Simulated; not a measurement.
## How fast states decay through HfTiS6

A new crystal, HfTiS6: structure, gap and complex bands. It is built by putting Ti for Zr in the HfZrS6 structure of space group Pm, with the volume rescaled by atomic radii. The parent structure comes from the Materials Project.

Method: PBE DFT, plane waves, PAW files, in the first sound run; inputs show where later runs differ.

Most raw output is cut from this account.

The structure was built from a prototype and need not be the compound's stable phase.

## (1) The starting structure

The structure is monoclinic, space group Pm (No. 6). The conventional cell has a = 5.101 Å, b = 3.587 Å, c = 9.107 Å, α = 90.00°, β = 96.82°, γ = 90.00°. Nearest to Ti lie 8 S at 2.58 to 2.71 Å. Nearest to Hf lie 8 S at 2.55 to 2.70 Å. Nearest to S lie 1 S at 2.04 Å and 2 Ti at 2.59 Å. Nearest to S lie 1 S at 2.05 Å and 2 Hf at 2.57 Å. Nearest to S lie 1 S at 2.04 Å and 2 Ti at 2.58 Å. Nearest to S lie 1 S at 2.05 Å and 2 Hf at 2.57 Å. It derives from HfZrS6. Ti for Zr in the HfZrS6 structure of space group Pm. Farther neighbours and most contacts between anions are not listed.

Coordinates:

```cif
data_structure
_symmetry_space_group_name_H-M 'Pm'
_symmetry_Int_Tables_number 6
_cell_length_a 5.1010
_cell_length_b 3.5871
_cell_length_c 9.1067
_cell_angle_alpha 90.000
_cell_angle_beta 96.822
_cell_angle_gamma 90.000
_cell_volume 165.45
loop_
_atom_site_label
_atom_site_type_symbol
_atom_site_symmetry_multiplicity
_atom_site_Wyckoff_symbol
_atom_site_fract_x
_atom_site_fract_y
_atom_site_fract_z
_atom_site_occupancy
Ti1 Ti 1 a 0.28176 0.00000 0.65047 1
Hf1 Hf 1 b 0.71823 0.50000 0.34895 1
S1 S 1 b 0.51783 0.50000 0.82294 1
S2 S 1 a 0.48180 0.00000 0.17972 1
S3 S 1 b 0.11828 0.50000 0.82253 1
S4 S 1 a 0.88287 0.00000 0.17970 1
S5 S 1 b 0.23866 0.50000 0.44557 1
S6 S 1 a 0.76057 0.00000 0.55011 1
```

## (2) Cell and atoms at rest

The substituted atoms don't fit the parent's cell, so cell and atoms relax together. A small smearing keeps the run stable in case the gap closes on the way.

The input, input.yaml:

```yaml
crystal:
  lattice:
    - [5.1010095015, 0.0, 0.0]
    - [0.0, 3.5871048878, 0.0]
    - [-1.0816777715, 0.0, 9.042212596]
  atoms:
    - { symbol: Ti, position: [0.28176155, 0.0, 0.65047455] }
    - { symbol: Hf, position: [0.71823325, 0.5, 0.34894728] }
    - { symbol: S, position: [0.5178316, 0.5, 0.82294371] }
    - { symbol: S, position: [0.48179701, 0.0, 0.17972131] }
    - { symbol: S, position: [0.11828487, 0.5, 0.82253058] }
    - { symbol: S, position: [0.88286748, 0.0, 0.17969802] }
    - { symbol: S, position: [0.23865652, 0.5, 0.44557123] }
    - { symbol: S, position: [0.76056873, 0.0, 0.55011233] }
kpoints:
  mp_grid: { grid: [4, 6, 4] }
scf:
  occupations: { method: gaussian, width: 0.03 }
hamiltonian:
  xc: pbe
output:
  forces: true
  stress: true
relax:
  f_tol: 0.02
  max_steps: 60
  cell: {}
```

On the command line:

```console
> dft run input.yaml --threads 2 --pin off --max-ram 4096MiB --backend cpu --events-out ev --progress --plain --runs-dir out
```

Wall time 1.9 min (2 threads of Arm Neoverse V2, shared host); peak memory 0.56 GiB.

Relaxation path:

```
step  energy less that of the first step (eV)  largest force component (eV/Å)  pressure (GPa)  volume (Å³)
   1                                   0.0000                          0.9515           -0.49       165.45
   2                                  -0.0651                          1.0052            0.60       165.87
   3                                  -0.1806                          0.1285           -0.12       166.94
   4                                  -0.1835                          0.1758            0.15       170.05
   5                                  -0.1902                          0.0223            0.07       170.27
   6                                  -0.1919                          0.0109            0.02       171.85
   7                                  -0.1924                          0.0135            0.01       173.43
   8                                  -0.1924                          0.0093            0.00       174.08
  9*                                  -0.1938                          0.0095            0.01       174.08
```

Relaxation steps marked * repeat the geometry before them on a plane-wave basis chosen anew for their cell, so energy and pressure can jump there.

Forces are held to the 2 operations that the run works with; a distortion that breaks them can't arise in this run.

```
     cell as run  before  after  change
           a (Å)   5.101  5.108  +0.1 %
           b (Å)   3.587  3.527  -1.7 %
           c (Å)   9.107  9.718  +6.7 %
           β (°)   96.82  96.08  -0.8 %
volume (Å³/atom)   20.68  21.76  +5.2 %
```

The atoms that moved most (Å, as changes of fractional coordinates times the final cell):

```csv
atom,dx,dy,dz,length
S5,-0.019,0.000,-0.267,0.268
S3,-0.012,0.000,-0.267,0.267
S6,0.042,0.000,0.168,0.173
S4,-0.007,0.000,0.162,0.162
S7,0.001,0.000,0.128,0.128
Hf2,0.006,0.000,0.118,0.118
Ti1,-0.007,0.000,-0.078,0.078
S8,-0.003,0.000,0.037,0.037
```

Final coordinates:

```cif
data_structure
_symmetry_space_group_name_H-M 'P 1'
_symmetry_Int_Tables_number 1
_cell_length_a 5.1080
_cell_length_b 3.5265
_cell_length_c 9.7184
_cell_angle_alpha 90.000
_cell_angle_beta 96.076
_cell_angle_gamma 90.000
_cell_volume 174.08
loop_
_atom_site_label
_atom_site_type_symbol
_atom_site_fract_x
_atom_site_fract_y
_atom_site_fract_z
_atom_site_occupancy
Ti1 Ti 0.27873 0.00000 0.64240 1
Hf2 Hf 0.72191 0.50000 0.36113 1
S3 S 0.50968 0.50000 0.79536 1
S4 S 0.48387 0.00000 0.19644 1
S5 S 0.10875 0.50000 0.79487 1
S6 S 0.89467 0.00000 0.19706 1
S7 S 0.24164 0.50000 0.45884 1
S8 S 0.76074 0.00000 0.55389 1
```

This step gave:

| Quantity | Value |
| --- | --- |
| free energy | -23641.9954 eV |
| Fermi energy | 7.381 eV |
| pressure | 0.01086 GPa |

The largest force component on a free atom ends at 0.0095 eV/Å.

## (3) Band edges

The energy window and the wavevectors of the next steps follow from the band edges, so these are searched first, off the mesh as well.

The input, input.yaml:

```yaml
crystal:
  lattice:
    - [5.1079524053, 0.0, 0.0148883868]
    - [0.0, 3.5265233427, 0.0]
    - [-1.0567583956, 0.0, 9.660793871]
  atoms:
    - { symbol: Ti, position: [0.2787343322, 0.0, 0.6424024608] }
    - { symbol: Hf, position: [0.7219081578, 0.5, 0.3611288015] }
    - { symbol: S, position: [0.5096796106, 0.5, 0.7953637426] }
    - { symbol: S, position: [0.4838676032, 0.0, 0.1964448924] }
    - { symbol: S, position: [0.108754684, 0.5, 0.7948686712] }
    - { symbol: S, position: [0.894667939, 0.0, 0.1970559827] }
    - { symbol: S, position: [0.2416446979, 0.5, 0.458840294] }
    - { symbol: S, position: [0.7607439854, 0.0, 0.5538941647] }
kpoints:
  mp_grid: { grid: [6, 6, 4] }
  band_path: { path: [VBM, CBM], npoints: 30 }
scf:
  occupations: { method: fixed }
hamiltonian:
  xc: pbe
output:
  eigenvalues: true
  write_potential: true
  write_density: true
  volumetric_format: npy
  elf: true
```

Elapsed: 85 s, on 2 threads; peak memory 0.73 GiB.

Numbers from this step:

| Property | Result |
| --- | --- |
| free energy | -23642.0002 eV |
| Fermi energy | 7.098 eV |
| gap on the k-mesh | 0.5664 eV |
| gap on path | 0.5664 eV, by band count; negative where bands overlap |
| direct gap on path | 0.5849 eV |
| edge places on path | 0, 0.3251 1/A along the path |

The electronic bands at the labelled points (eV, zero at the Fermi level (highest filled level under fixed occupations); v1 is the highest filled band, c1 the lowest empty one):

```
  point     v4     v3     v2     v1    c1    c2    c3    c4
    VBM  -0.67  -0.27  -0.18   0.00  0.62  1.29  2.25  2.29
halfway  -0.64  -0.28  -0.19  -0.01  0.59  1.32  2.26  2.29
    CBM  -0.59  -0.28  -0.19  -0.02  0.57  1.35  2.26  2.29
```

Valence density in the ac plane at fractional y = 0.000, with atoms of Ti and S within 0.2 Å of it. It is the smooth field of the valence electrons, not physical close to the nuclei.

Ten steps, logarithmic in the rise over the least value, from '_' (0.01 × 1e0 e/Å³) to '@' (9.27 × 1e0 e/Å³), each cell a mean:
```
____________________________
____________________________
____________________________
____________________________
__................__________
......::::::......__________
..::--++**++::..............
..::**@@@@%%==::..::::::::::
::--##@@@@%%++::--========--
----**%%%%**----==++++++++==
::::--====--::--==++--==++==
::....::......::==++++++++--
................--==++==--::
____......____..::------::..
..__________......::::::....
....______....::::::::::::::
--....__..::--==--------====
==--....::==++++++======++++
++--::::--++====++++++++====
++--::::==++====++++++++====
==::..::--++++++======++++++
::..__..::--==----::::--==--
..______....................
____________________________
```
Columns run along a (5.1 Å), rows up along c (9.7 Å). Atoms in or near the plane, at fractional coordinates: Ti at (0.28, 0.64), S at (0.48, 0.20), S at (0.89, 0.20), S at (0.76, 0.55).

Electrostatic potential energy in the ac plane at fractional y = 0.000, with atoms of Ti and S within 0.2 Å of it. With pseudopotentials it is smooth inside the atoms' cores, unlike the true potential.

Ten even steps from '0' (-32 eV) to '9' (13 eV), each cell a mean:
```
99999999999999
99999999999999
99999999999999
99999999999999
99999999999999
99877789999999
98632478999999
87200148999899
86100048875468
86200268720027
88644688502116
99888899610038
99999999865579
99999999988899
99999999999999
99999999988999
89999887888877
58998521477421
17986111055011
27986111154011
68998411576312
99999877898878
99999999999999
99999999999999
```
Columns run along a (5.1 Å; values clipped at the 3rd and 97th percentile), rows up along c (9.7 Å). Atoms in or near the plane, at fractional coordinates: Ti at (0.28, 0.64), S at (0.48, 0.20), S at (0.89, 0.20), S at (0.76, 0.55).

ELF in the ac plane at fractional y = 0.000, with atoms of Ti and S within 0.2 Å of it. It is the smooth field of the valence electrons, not physical close to the nuclei.

Ten even steps from '0' (0.00) to '9' (0.92), each cell a mean:
```
00000000000000
00000000000000
00000000000000
00000000000000
00100001000000
01100001000000
00134310011210
11454620256764
31521532799998
51555515995599
51122116961178
30000015774577
10011002688874
00000001367641
00000001123211
31000145321245
74002688743688
86115888755778
77227721577412
87238831677414
96139998767889
94038999645899
61015886313688
00001221000232
```
Columns run along a (5.1 Å), rows up along c (9.7 Å). Atoms in or near the plane, at fractional coordinates: Ti at (0.28, 0.64), S at (0.48, 0.20), S at (0.89, 0.20), S at (0.76, 0.55).

The searched edges give 0.566 eV, as on the mesh.

## (4) Complex bands

This step: PBE DFT, plane waves, PAW files; complex bands by layer matching along the plane's normal.

The same crystal is laid in a cell whose first two vectors span the (001) plane (indices of the standard conventional cell, whose axes can be ordered otherwise than in the bulk input). At fixed energy and wavevector in the plane the solver finds all kz, real and complex. A few wavevectors are listed, (0, 0) and (0.5, 0) in units of the plane's reciprocal vectors; the slowest state needn't be among them.

Changes to input.yaml since step 3:

```diff
@@ -2,5 +2,5 @@
   lattice:
-    - [5.1079524053, 0.0, 0.0148883868]
-    - [0.0, 3.5265233427, 0.0]
-    - [-1.0567583956, 0.0, 9.660793871]
+    - [5.107974103, 0.0, 0.0]
+    - [0.0, 3.526523343, 0.0]
+    - [-1.02859526, 0.0, 9.663833003]
   atoms:
@@ -16,3 +16,2 @@
   mp_grid: { grid: [6, 6, 4] }
-  band_path: { path: [VBM, CBM], npoints: 30 }
 scf:
@@ -23,5 +22,6 @@
   eigenvalues: true
-  write_potential: true
-  write_density: true
-  volumetric_format: npy
-  elf: true
+  transmission:
+    leads: [[0, 0]]
+    kpoints: [[0.0, 0.0], [0.5, 0.0]]
+    e_range: [-1.0, 1.57]
+    de: 0.06
```

Wall time 38 s (2 threads); peak memory 0.58 GiB.

This step gave:

```
level to which the leads are filled                       : 0.2832 eV from the Fermi level
decay constant at the filling level, zone centre          : 0.3841 Å⁻¹
decay constant at the filling level, slowest listed point : 0.3401 Å⁻¹
```

K parallel (0, 0); values up to 1.5 1/Å, a degenerate pair printed once or twice; energies at which all values exceed this have no row. Im kz of the slowest decaying states against energy, zero at the highest filled level on the SCF mesh:

```csv
energy (eV),decay 1 (Å⁻¹),decay 2 (Å⁻¹),decay 3 (Å⁻¹),decay 4 (Å⁻¹)
-1.00,0.134,0.257,0.540,0.846
-0.88,0.0556,0.292,0.532,0.761
-0.76,0.0955,0.306,0.522,0.630
-0.64,0.306,0.436,0.547,0.890
-0.52,0.189,0.309,0.457,0.606
-0.40,0.265,0.317,0.416,0.582
-0.22,0.236,0.297,0.326,0.523
-0.10,0.270,0.324,0.334,0.660
0.02,0.180,0.333,0.424,0.725
0.14,0.318,0.370,0.471,0.755
0.26,0.384,0.384,0.502,0.728
0.38,0.374,0.471,0.526,0.698
0.50,0.243,0.431,0.544,0.624
0.62,0.508,0.559,0.712,0.836
0.74,0.190,0.570,0.589,0.650
0.92,0.225,0.577,0.584,0.610
1.04,0.220,0.576,0.591,0.592
1.16,0.190,0.572,0.573,0.598
1.28,0.0514,0.557,0.567,0.602
1.40,0.173,0.541,0.557,0.606
1.52,0.316,0.524,0.540,0.608
```

K parallel (0.5, 0); values up to 1.5 1/Å, a degenerate pair printed once or twice; energies at which all values exceed this have no row. Table of Im kz of the slowest decaying states by energy, zero at the highest filled level on the SCF mesh:

| energy (eV) | decay 1 (Å⁻¹) | decay 2 (Å⁻¹) | decay 3 (Å⁻¹) | decay 4 (Å⁻¹) |
| --- | --- | --- | --- | --- |
| -1.00 | 0.0980 | 0.487 | 0.896 | 0.905 |
| -0.82 | 0.00699 | 0.474 | 0.876 | 0.895 |
| -0.64 | 0.120 | 0.440 | 0.855 | 0.883 |
| -0.46 | 0.191 | 0.366 | 0.830 | 0.870 |
| -0.28 | 0.202 | 0.243 | 0.801 | 0.857 |
| -0.10 | 0.280 | 0.408 | 0.765 | 0.844 |
| 0.02 | 0.301 | 0.455 | 0.737 | 0.835 |
| 0.08 | 0.311 | 0.472 | 0.722 | 0.830 |
| 0.26 | 0.340 | 0.509 | 0.667 | 0.815 |
| 0.44 | 0.369 | 0.402 | 0.534 | 0.583 |
| 0.62 | 0.319 | 0.462 | 0.550 | 0.573 |
| 0.80 | 0.134 | 0.172 | 0.497 | 0.561 |
| 0.98 | 0.327 | 0.466 | 0.523 | 0.568 |
| 1.16 | 0.420 | 0.542 | 0.570 | 0.597 |
| 1.34 | 0.181 | 0.368 | 0.411 | 0.440 |
| 1.52 | 0.189 | 0.383 | 0.477 | 0.565 |

At the listed wavevectors the last open channel is at -0.64 eV and the next at +0.62 eV on the grid, wider than the gap, since narrow bands can fall between grid energies. At +0.26 eV, the grid energy nearest the filling level (the middle of the gap on the SCF mesh), the slowest state at the listed wavevectors decays with κ = 0.340 Å⁻¹, its amplitude falling by e over 2.9 Å. Through 1 nm of this crystal that state's transmission falls by exp(−2 × 0.340 Å⁻¹ × 10 Å) = 0.0011.

## (5) Decay over the two-dimensional zone

The listed points could miss the slowest state, so one energy near mid-gap is solved on a mesh of 8×8.

Changes to input.yaml since step 4:

```diff
@@ -22,6 +22,2 @@
   eigenvalues: true
-  transmission:
-    leads: [[0, 0]]
-    kpoints: [[0.0, 0.0], [0.5, 0.0]]
-    e_range: [-1.0, 1.57]
-    de: 0.06
+  transmission: { leads: [[0, 0]], kmesh: [8, 8], e_range: [0.28, 0.29], de: 0.05 }
```

Run time: 44 s. Hardware: 2 threads; peak memory 0.72 GiB.

Numbers from this step:

```
least decay constant on the mesh : 0.2947 Å⁻¹
```

Slowest decay constant (1/Å; 0 where a channel is open) over k1 and k2. At 0.2800 eV from the Fermi level.

Values, 8 rows by 8 columns:
```
0.523 0.519 0.546 0.533 0.548 0.533 0.546 0.519
0.465 0.483 0.494 0.470 0.496 0.470 0.494 0.483
0.406 0.423 0.358 0.374 0.413 0.374 0.358 0.423
0.344 0.300 0.295 0.324 0.385 0.324 0.295 0.300
0.406 0.423 0.358 0.374 0.413 0.374 0.358 0.423
0.465 0.483 0.494 0.470 0.496 0.470 0.494 0.483
0.523 0.519 0.546 0.533 0.548 0.533 0.546 0.519
0.460 0.462 0.497 0.571 0.593 0.571 0.497 0.462
```
Columns: k1 (b1) from -0.5 to 0.375; rows upwards: k2 (b2) from -0.5 to 0.375.

The least value on the mesh is 0.295 Å⁻¹ at +0.28 eV. At that energy the listed points give about 0.344 Å⁻¹ by interpolation, so they missed the slowest state.

[end of part 1 of 2]

[Logs are printed without paths, hosts, clocks, repeated set-up lines and the standing remarks that a program may print on its own settings, such as how far it seeks lower states.]

[Hosts, paths, dates, database ids (printed as entryN), source tags and the programs' standing remarks are cut or masked in the printed files.]

[New means built here by substitution; the compound itself may be known and measured.]
